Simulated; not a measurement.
# Moving the knobs of a GW run on GeH (chair-type functionalised monolayer)

Aim: change settings of a G0W0 run on GeH (chair-type functionalised monolayer) and see what moves.

Method: G0W0 on LDA, plane waves, PAW; PAW set soft_1.

In doubt: GW ran without a cut-off Coulomb interaction for the vacuum (step 5), so the values of those runs are not to be relied on.

## 1. The starting structure

The cell holds 4 atoms: 2 Ge and 2 H. Cell: a = 3.966 Å, b = 3.966 Å, c = 30.800 Å, α = 90.0°, β = 90.0°, γ = 120.0°. It derives from Ge1H1. Vacuum lies along c.

The structure was relaxed with LDA. The runs that relaxed it are not among those shown. The Coulomb interaction is cut off across the vacuum.

## 2. The base run: 6×6×1 mesh, 510 empty bands, screening to 66 eV, PAW set soft_1 files

Now the one-shot GW correction: screening in the RPA, then the self-energy of the levels asked for. This step takes PAW set soft_1 files.

Contents of input.yaml:

```yaml
crystal:
  lattice:
    - [3.9656224036, 0.0, 0.0]
    - [-1.9828112018, 3.4343297434, 0.0]
    - [0.0, 0.0, 30.8]
  atoms:
    - { symbol: Ge, position: [0.3333333333, 0.6666666667, 0.5118603261] }
    - { symbol: Ge, position: [0.6666666667, 0.3333333333, 0.4881396739] }
    - { symbol: H, position: [0.3333333333, 0.6666666667, 0.5618823602] }
    - { symbol: H, position: [0.6666666667, 0.3333333333, 0.4381176398] }
  periodic: [true, true, false]
kpoints:
  mp_grid: { grid: [6, 6, 1] }
hamiltonian:
  xc: lda
  pseudopotentials: { kind: paw, paw: { folder: soft_1 }, xc_functional: pbe }
scf:
  occupations: { method: fixed }
gw:
  n_empty_bands: 510
  ecut_chi: 66.0
  qp_bands: [v2, c2]
  qp_kpoints: band_edges
  screening: { model: contour_deformation }
```

Launch:

```
dft run input.yaml --threads 2 --pin off --max-ram 73728MiB --backend cuda --events-out ev --progress --plain --runs-dir out --devices 1 --max-vram 13GiB
```

Numbers of over 12 decimals in the logs are rounded to 6 here.

Output:

```text
GPUs: using 1 of 1 available (devices: 1).
Engine: dft, x86_64-unknown-linux-gnu
Pseudopotentials: kind: paw
Pseudopotential: Ge, paw, valence charge 14, recommended cutoff 420 eV (normal), soft_1/Ge.paw
Pseudopotential: H, paw, valence charge 1, recommended cutoff 420 eV (normal), soft_1/H.paw
Functional definition: SPW92
  exchange = slater_x
  correlation = pw_c
device memory: the entry about to start is reckoned to put 1.8 GiB on a device that reports 50.0 GiB free (of which the cap on the GPU budget leaves the run 13.0 GiB)
GPU FFT provider: cuFFT
GPU libraries: cuBLAS 13.8.2, cuFFT 12.4.0, cuSOLVER 12.3.4
Crystal: 4 atoms, lattice volume = 419.473 Å³
Basis set: ecut = 420 eV, 8275 PW (Γ)
Bands: 19, of which v1, the nominal top of the filled ones, is band 15 counted from 1 (14 counted from 0)
Symmetry: 12 space group operations
Space group: P-3m1 (ITA 164), of the structure as read, at distance tolerance 7.5e-5 Å
k-points: 7 of 36
Non-local potential: Ge, projectors of the file, l = 0: 2, l = 1: 2, l = 2: 3, l = 3: 1
Non-local potential: H, projectors of the file, l = 0: 2, l = 1: 1
PAW form: soft (Blöchl's): semilocal exchange-correlation on the pseudo side does not see the compensation charge
PAW frozen core: Ge, regenerated for the run's functional, and the local potential with it (the file was generated under x = pbe(κ = 0.804, μ = 0.219515), c = pbe(β = 0.066725))
PAW one-centre angular grid: Ge, 590 points (default); XC on 64 Gauss nodes
PAW one-centre angular grid: H, 110 points (default); XC on 64 Gauss nodes
Initial density: superposition of atomic densities (neutral atoms: chi_scale 0, normalization atom)
Initial wavefunctions: pseudopotential atomic-orbital guess
GPU buffer pool allocated for 157464 grid points (all kernels)
GPU transforms: local potential and band sums: pruned to the plane-wave sphere, on 25×27×216
Functional: x = slater, c = lda
SCF iter   1: F=—  HF=-8462.674155 eV  |F-HF|=—  |Δ(HF+E_count)|=         —  Δρ=2.08e-2  dr2=1.71e0  ethr=3.10e-3  ⟨swp⟩=6.7  Hψ=632  notcnv=0  defer=9
preconditioner: auto → none  [insulator: Δε(μ)=1.405 eV  Ē_g=9.793 eV  n_scr=16 (ndim 8)  ℏωp=5.7 eV  f_vac=0.792  ε∞_Penn≈1.3]
SCF iter   2: F=—  HF=-8462.116088 eV  |F-HF|=—  |Δ(HF+E_count)|=   5.58e-1  Δρ=8.02e-3  dr2=2.11e-1  ethr=3.10e-3  ⟨swp⟩=3.3  Hψ=258  notcnv=0  defer=12
SCF iter   3: F=—  HF=-8462.046543 eV  |F-HF|=—  |Δ(HF+E_count)|=   6.95e-2  Δρ=1.20e-3  dr2=2.58e-3  ethr=7.05e-4  ⟨swp⟩=3.4  Hψ=227  notcnv=0  defer=13
SCF iter   4: F=—  HF=-8462.046078 eV  |F-HF|=—  |Δ(HF+E_count)|=   4.64e-4  Δρ=3.23e-4  dr2=4.22e-4  ethr=8.59e-6  ⟨swp⟩=4.1  Hψ=304  notcnv=0  defer=13
[...]
E_core_change = 3.816653  (= ΣΔE_core)
  E_smearing   = -0.000000  (= −TS)
  E_closure    = -0.000000  (closes the sum)
  Σ components = -8462.045873   (vs F -8462.045873, Δ=0.00e0)
--- Band table (eV; the first three rows and the last of 7) ---
  k-point 0: bands = [... 11 lower, -11.3065, -7.4316, -4.9678, -4.9678, -3.7224, -1.2117, -0.7595, -0.7595]
  k-point 1: bands = [... 11 lower, -11.3245, -7.4562, -7.0757, -5.5285, -2.4611, -0.9456 (-0.9456°), -0.7861, 0.1194]
  k-point 2: bands = [... 11 lower, -11.8934, -8.5836, -7.5759, -6.2956, -2.9229, -0.8568, -0.3584, 0.6575]
  k-point 6: bands = [... 11 lower, -13.5664, -8.4891, -8.0656, -8.0656, -0.8849, -0.4356, -0.4356, 2.0942]
  ° read free of the cell's end (the report's vacuum.weakly_bound_levels)
--- G₀W₀: contour deformation, 6 samples at zero and on the imaginary axis and 2 off it, 36 q-points, 510 empty bands' worth ---
  eigenvalues of the whole cell's RPA ε∞ on this k-mesh (on a slab, of 1 + 4πα/V) = 1.1177, 4.1682, 4.1682; static W/v taken at q = 0 is 0.479009
  bands read: the sum over 525 bands ends inside a degenerate multiplet in 2 slots, whose members it reads at an even weight; the widest, k=0: bands 525 to 526 (counted from 1) at 1/2 each
  gw.qp_kpoints: band_edges: 5 of 7 stored k-points solved, in 1 pass; an edge of the gap read off the rows below is read off those points alone
    valence top: of the k-points left out ik 5 came nearest to being solved in a further pass, in band 14 (counted from 1, as in the quasiparticle table): it holds the edge there only if its correction is more favourable than any solved in that band by at least 2.884 eV; those differ by 0.576 eV
    conduction bottom: of the k-points left out ik 5 came nearest to being solved in a further pass, in band 16 (counted from 1, as in the quasiparticle table): it holds the edge there only if its correction is more favourable than any solved in that band by at least 2.089 eV; those differ by 0.228 eV
  `?` marks the rows in doubt; gw_qp.tsv's column doubts and the gw_qp event give each row's grounds
    ik  band        ε_KS         Σx   Σc(E_QP)       V_xc       Z   E_QP_lin       E_QP  E_QP is
     0    14     -4.9678   -15.6478     0.8462   -14.5353  0.7046    -5.2391    -5.2341  root
     0    15     -4.9678   -15.6478     0.8462   -14.5353  0.7046    -5.2391    -5.2341  root
     0    16     -3.7224   -10.4688    -3.2932   -14.6203  0.7142    -2.7719    -2.8641  root ?
     0    17     -1.2117    -3.3110    -2.6333    -6.4322  0.7572    -0.7048    -0.7236  root
     1    14     -7.0757   -15.4055     1.4896   -13.5817  0.6787    -7.4184    -7.4099  root
     1    15     -5.5285   -15.4049     1.0089   -14.0946  0.6998    -5.8365    -5.8298  root
     1    16     -2.4611    -8.7601    -3.5335   -13.0399  0.7099    -1.6565    -1.7147  root
     1    17     -0.9456    -3.7769    -2.8369    -7.1813  0.7497    -0.3518    -0.3781  root
     2    14     -7.5759   -16.1797     2.6254   -12.7123  0.6804    -8.4986    -8.4178  root
[...]
4    14     -7.5818   -16.1074     2.6077   -12.6644  0.6798    -8.4963    -8.4171  root
     4    15     -6.6739   -14.9030     1.4051   -13.1054  0.6877    -7.0790    -7.0664  root
     4    16     -1.2437    -5.5314    -3.3882    -9.5493  0.7246    -0.5759    -0.6139  root
     4    17     -1.0684    -8.5799    -4.0471   -13.4190  0.6922    -0.2028    -0.2764  root
[key lines of the parts left out:]
SCF converged after 7 iterations
Free energy (F): -8462.045873 eV
Fermi energy:    -4.967841 eV
```

The job ended after 21 s (1 × NVIDIA H100 80GB HBM3 (shared by 6 runs) with 2 threads of AMD EPYC 7R13 (Zen 3), shared host; peak memory 2.1 GiB; 28 s of CPU time).

In the SCF lines HF is the Harris–Foulkes energy and dr2 the Hartree energy of the density residual, in eV; the loop may stop once dr2 is under the threshold and the program's other checks hold. Hψ counts applications of the Hamiltonian.

This step gave:

| Property | Result |
| --- | --- |
| bands summed | 525 |
| plane waves in the screening matrix | 539 |
| q-points in the mesh | 36 |
| G0W0 gap on the mesh | 2.370 eV |
| k of the valence top | 0, 0, 0 |
| k of the conduction bottom | 0, 0, 0 |
| starting gap on the mesh | 1.245 eV |
| Z at the valence top | 0.7046 |
| Z at the conduction bottom | 0.7142 |
| least direct G0W0 gap on the computed points | 2.370 eV |

The gap on the mesh goes from 1.25 eV to 2.37 eV, a correction of +1.12 eV. The program marks an edge row as in doubt. Between the two edge states, bare exchange in place of the xc potential would open the gap by 5.26 eV, and correlation takes back 4.14 eV.

## 3. Variant: frequency model

Edit input.yaml of step 2 so:

```diff
@@ -23,2 +23,2 @@
   qp_kpoints: band_edges
-  screening: { model: contour_deformation }
+  screening: { model: godby_needs }
```

Output:

```text
GPUs: using 1 of 1 available (devices: 1).
[...]
GPU FFT provider: cuFFT
GPU libraries: cuBLAS 13.8.2, cuFFT 12.4.0, cuSOLVER 12.3.4
Crystal: 4 atoms, lattice volume = 419.473 Å³
Basis set: ecut = 420 eV, 8275 PW (Γ)
Bands: 19, of which v1, the nominal top of the filled ones, is band 15 counted from 1 (14 counted from 0)
[... 1 set-up line as in the run before ...]
[...]
k-points: 7 of 36
[...]
GPU buffer pool allocated for 157464 grid points (all kernels)
[...]
SCF iter   1: F=—  HF=-8462.674155 eV  |F-HF|=—  |Δ(HF+E_count)|=         —  Δρ=2.08e-2  dr2=1.71e0  ethr=3.10e-3  ⟨swp⟩=6.7  Hψ=632  notcnv=0  defer=9
[...]
SCF iter   7: F=-8462.045873 eV  HF=-8462.045873 eV  |F-HF|=1.83e-8  |Δ(HF+E_count)|=   2.79e-8  Δρ=1.42e-6  dr2=1.79e-8  ethr=3.33e-10  ⟨swp⟩=13.6  Hψ=724  notcnv=0
SCF 1 converged in 7 iterations: F = -8462.045873 eV  dr2 = 1.79e-8
[...]
0    14     -4.9678   -15.6478     0.7843   -14.5353  0.7745    -5.2973    -5.2961  root
     0    15     -4.9678   -15.6478     0.7843   -14.5353  0.7745    -5.2973    -5.2961  root
     0    16     -3.7224   -10.4688    -3.1566   -14.6203  0.7826    -2.7153    -2.7275  root
     0    17     -1.2117    -3.3110    -2.6037    -6.4322  0.8288    -0.6904    -0.6941  root
     1    14     -7.0757   -15.4055     1.3820   -13.5817  0.7631    -7.5201    -7.5175  root
     1    15     -5.5285   -15.4049     0.9350   -14.0946  0.7715    -5.9055    -5.9039  root
     1    16     -2.4611    -8.7601    -3.4430   -13.0399  0.7813    -1.6147    -1.6243  root
     1    17     -0.9456    -3.7769    -2.7863    -7.1813  0.8228    -0.3221    -0.3275  root
[...]
4    14     -7.5818   -16.1074     2.4038   -12.6644  0.7606    -8.6370    -8.6209  root
     4    15     -6.6739   -14.9030     1.2947   -13.1054  0.7659    -7.1803    -7.1768  root
     4    16     -1.2437    -5.5314    -3.3225    -9.5493  0.8002    -0.5412    -0.5483  root
     4    17     -1.0684    -8.5799    -3.8987   -13.4190  0.7744    -0.1143    -0.1280  root
[key lines of the parts left out:]
SCF converged after 7 iterations
Free energy (F): -8462.045873 eV
Fermi energy:    -4.967841 eV
```

Wall time 21 s (1 × NVIDIA H100 80GB HBM3 (shared by 6 runs) with 2 threads); peak memory 2.4 GiB; 28 s of CPU time.

The G0W0 gap on the mesh is 2.569 eV.

Against the base:

```
        setting                 base       variant
frequency model  contour deformation  plasmon pole
```

```
                                    quantity  variant   base
                    starting gap on the mesh    1.245  1.245
                        G0W0 gap on the mesh    2.569  2.370
least direct G0W0 gap on the computed points    2.569  2.370
                        Z at the valence top    0.774  0.705
                  Z at the conduction bottom    0.783  0.714
```

## 4. Variant: taller cell

The cell differs from the one that the last finished run ended in (c 30.800 → 42.800 Å).

input.yaml, the sections that differ from step 3:

```yaml
crystal:
  lattice:
    - [3.9656224036, 0.0, 0.0]
    - [-1.9828112018, 3.4343297434, 0.0]
    - [0.0, 0.0, 42.8]
  atoms:
    - { symbol: Ge, position: [0.3333333333, 0.6666666667, 0.508535001] }
    - { symbol: Ge, position: [0.6666666667, 0.3333333333, 0.491464999] }
    - { symbol: H, position: [0.3333333333, 0.6666666667, 0.5445321657] }
    - { symbol: H, position: [0.6666666667, 0.3333333333, 0.4554678343] }
  periodic: [true, true, false]
gw:
  n_empty_bands: 709
  ecut_chi: 66.0
  qp_bands: [v2, c2]
  qp_kpoints: band_edges
  screening: { model: contour_deformation }
# kpoints, hamiltonian, scf: as in step 3
```

Output:

```text
GPUs: using 1 of 1 available (devices: 1).
[...]
GPU FFT provider: cuFFT
GPU libraries: cuBLAS 13.8.2, cuFFT 12.4.0, cuSOLVER 12.3.4
Crystal: 4 atoms, lattice volume = 582.904 Å³
Basis set: ecut = 420 eV, 11543 PW (Γ)
Bands: 19, of which v1, the nominal top of the filled ones, is band 15 counted from 1 (14 counted from 0)
[... 1 set-up line as in the run before ...]
[...]
k-points: 7 of 36
[...]
GPU buffer pool allocated for 209952 grid points (all kernels)
[...]
SCF iter   1: F=—  HF=-8462.674128 eV  |F-HF|=—  |Δ(HF+E_count)|=         —  Δρ=1.77e-2  dr2=1.71e0  ethr=3.10e-3  ⟨swp⟩=6.6  Hψ=649  notcnv=0  defer=10
[...]
SCF iter   7: F=-8462.045903 eV  HF=-8462.045903 eV  |F-HF|=7.49e-10  |Δ(HF+E_count)|=   7.48e-9  Δρ=1.47e-6  dr2=1.33e-8  ethr=3.33e-10  ⟨swp⟩=14.3  Hψ=700  notcnv=0
SCF 1 converged in 7 iterations: F = -8462.045903 eV  dr2 = 1.33e-8
[...]
0    15     -4.9678   -15.6479     0.8449   -14.5354  0.7046    -5.2404    -5.2353  root
     0    16     -3.7223   -10.4688    -3.2942   -14.6203  0.7142    -2.7732    -2.8650  root ?
     0    17     -1.2116    -3.3107    -2.6333    -6.4316  0.7572    -0.7052    -0.7240  root
     1    14     -7.0757   -15.4054     1.4885   -13.5817  0.6782    -7.4191    -7.4109  root
     1    15     -5.5284   -15.4049     1.0076   -14.0946  0.6998    -5.8377    -5.8310  root
     1    16     -2.4610    -8.7601    -3.5345   -13.0399  0.7099    -1.6577    -1.7157  root
     1    17     -0.9455    -3.7769    -2.8372    -7.1811  0.7494    -0.3525    -0.3785  root
     2    14     -7.5759   -16.1797     2.6247   -12.7124  0.6804    -8.4996    -8.4185  root
[...]
4    14     -7.5818   -16.1074     2.6070   -12.6644  0.6798    -8.4973    -8.4178  root
     4    15     -6.6738   -14.9030     1.4039   -13.1054  0.6877    -7.0801    -7.0675  root
     4    16     -1.2437    -5.5314    -3.3888    -9.5494  0.7246    -0.5766    -0.6145  root
     4    17     -1.0683    -8.5799    -4.0482   -13.4190  0.6922    -0.2041    -0.2773  root
[key lines of the parts left out:]
SCF converged after 7 iterations
Free energy (F): -8462.045903 eV
Fermi energy:    -4.967770 eV
```

Elapsed: 22 s, on 1 × NVIDIA H100 80GB HBM3 (shared by 6 runs) with 2 threads; peak memory 2.9 GiB; 30 s of CPU time.

The G0W0 gap on the mesh is 2.370 eV.

Against the base:

```
        setting  base  variant
    empty bands   510      709
cell height (Å)  30.8     42.8
```

```
                                    quantity  variant   base
                    starting gap on the mesh    1.245  1.245
                        G0W0 gap on the mesh    2.370  2.370
least direct G0W0 gap on the computed points    2.370  2.370
                        Z at the valence top    0.705  0.705
                  Z at the conduction bottom    0.714  0.714
```

## 5. Variant: repeated sheets, Coulomb interaction not cut

The cell differs from the one that the last finished run ended in (c 42.800 → 15.800 Å).

input.yaml, the sections that differ from step 4:

```yaml
crystal:
  lattice:
    - [3.9656224036, 0.0, 0.0]
    - [-1.9828112018, 3.4343297434, 0.0]
    - [0.0, 0.0, 15.8]
  atoms:
    - { symbol: Ge, position: [0.3333333333, 0.6666666667, 0.5231201293] }
    - { symbol: Ge, position: [0.6666666667, 0.3333333333, 0.4768798707] }
    - { symbol: H, position: [0.3333333333, 0.6666666667, 0.6206314363] }
    - { symbol: H, position: [0.6666666667, 0.3333333333, 0.3793685637] }
  periodic: [true, true, true]
gw:
  n_empty_bands: 261
  ecut_chi: 66.0
  qp_bands: [v2, c2]
  qp_kpoints: band_edges
  screening: { model: contour_deformation }
# kpoints, hamiltonian, scf: as in step 4
```

Output:

```text
GPUs: using 1 of 1 available (devices: 1).
[...]
GPU FFT provider: cuFFT
GPU libraries: cuBLAS 13.8.2, cuFFT 12.4.0, cuSOLVER 12.3.4
Crystal: 4 atoms, lattice volume = 215.184 Å³
Basis set: ecut = 420 eV, 4253 PW (Γ)
Bands: 19, of which v1, the nominal top of the filled ones, is band 15 counted from 1 (14 counted from 0)
[... 1 set-up line as in the run before ...]
[...]
k-points: 7 of 36
[...]
GPU buffer pool allocated for 78732 grid points (all kernels)
[...]
SCF iter   1: F=—  HF=-8462.672482 eV  |F-HF|=—  |Δ(HF+E_count)|=         —  Δρ=2.91e-2  dr2=1.71e0  ethr=3.10e-3  ⟨swp⟩=4.7  Hψ=576  notcnv=0  defer=8
[...]
SCF iter   7: F=-8462.045870 eV  HF=-8462.045870 eV  |F-HF|=2.75e-8  |Δ(HF+E_count)|=   7.13e-7  Δρ=7.28e-6  dr2=7.40e-8  ethr=3.33e-10  ⟨swp⟩=7.7  Hψ=656  notcnv=0
SCF 1 converged in 7 iterations: F = -8462.045870 eV  dr2 = 7.40e-8
[...]
G₀W₀ screening: q 1/7
[...]
0    14     -2.1636   -15.6433     0.9001   -14.5354  0.7106    -2.3740    -2.3714  root
     0    15     -2.1636   -15.6433     0.9001   -14.5354  0.7106    -2.3740    -2.3714  root
     0    16     -0.9182   -10.4877    -3.2904   -14.6206  0.7203    -0.0020    -0.0758  root
     0    17      1.6049    -3.3674    -2.7696    -6.5996  0.7577     2.0823     2.0675  root
     1    14     -4.2716   -15.4142     1.5487   -13.5817  0.6937    -4.5618    -4.5553  root
     1    15     -2.7243   -15.4024     1.0634   -14.0946  0.7056    -2.9724    -2.9687  root
     1    16      0.3430    -8.7704    -3.5495   -13.0397  0.7148     1.1098     1.0629  root
     1    17      1.8672    -3.8454    -2.9555    -7.3440  0.7514     2.4325     2.4102  root
[...]
4    14     -4.7777   -16.1385     2.6690   -12.6644  0.6843    -5.6481    -5.5828  root
     4    15     -3.8697   -14.9079     1.4616   -13.1053  0.6929    -4.2188    -4.2106  root
     4    16      1.5595    -5.5135    -3.4253    -9.5341  0.7296     2.1837     2.1547  root
     4    17      1.7360    -8.5895    -4.0650   -13.4256  0.6981     2.5677     2.5070  root
[key lines of the parts left out:]
SCF converged after 7 iterations
Free energy (F): -8462.045870 eV
Fermi energy:    -2.163627 eV
```

Elapsed: 10 s, on 1 × NVIDIA H100 80GB HBM3 (shared by 6 runs) with 2 threads; peak memory 1.3 GiB.

Against the base:

```
        setting               base  variant
    empty bands                510      261
cell height (Å)               30.8     15.8
Coulomb cut-off  across the vacuum     none
```

```
                                    quantity  variant   base
                    starting gap on the mesh    1.245  1.245
                        G0W0 gap on the mesh    2.296  2.370
least direct G0W0 gap on the computed points    2.296  2.370
                        Z at the valence top    0.711  0.705
                  Z at the conduction bottom    0.720  0.714
```

## 6. Outcome

```
base                                         : 2.37 eV, 21 s
frequency model                              : 2.57 eV, 21 s
taller cell                                  : 2.37 eV, 22 s
repeated sheets, Coulomb interaction not cut : 2.30 eV, 10 s
```

Frequency model: the gap moves by +0.20 eV. Taller cell: the gap moves by +0.0003 eV. The variant differs from the base in empty bands and cell height together, so the change can't be laid to one of them. Repeated sheets, Coulomb interaction not cut: the gap moves by −0.07 eV and the time by a factor of 0.50; such settings are too crude to quote. The variant differs from the base in empty bands, cell height and Coulomb cut-off together, so the change can't be laid to one of them. All runs here use a coarse mesh and modest cutoffs; they test settings and are not final values. The mesh in the plane is coarse for a sheet; gap and any exciton binding can still move on denser ones. The many-body steps are scalar-relativistic: spin-orbit coupling is not in them. The program marks a band-edge row as in doubt, so the gap is less sure than its digits.

[Paths, hosts, dates, memory and timing lines, banners, echoed tables and standing remarks are left out of the program output.]

[Logs are printed without paths, hosts, clocks, repeated set-up lines and the standing remarks that a program may print on its own settings, such as how far it seeks lower states.]

[Runs of the session that timed out or met a known fault of the program may be left out.]

[Cells called generated may have been cut or substituted from an entry of the Crystallography Open Database or the Materials Project.]

[Hosts, paths, dates, database ids (printed as entryN), source tags and the programs' standing remarks are cut or masked in the printed files.]
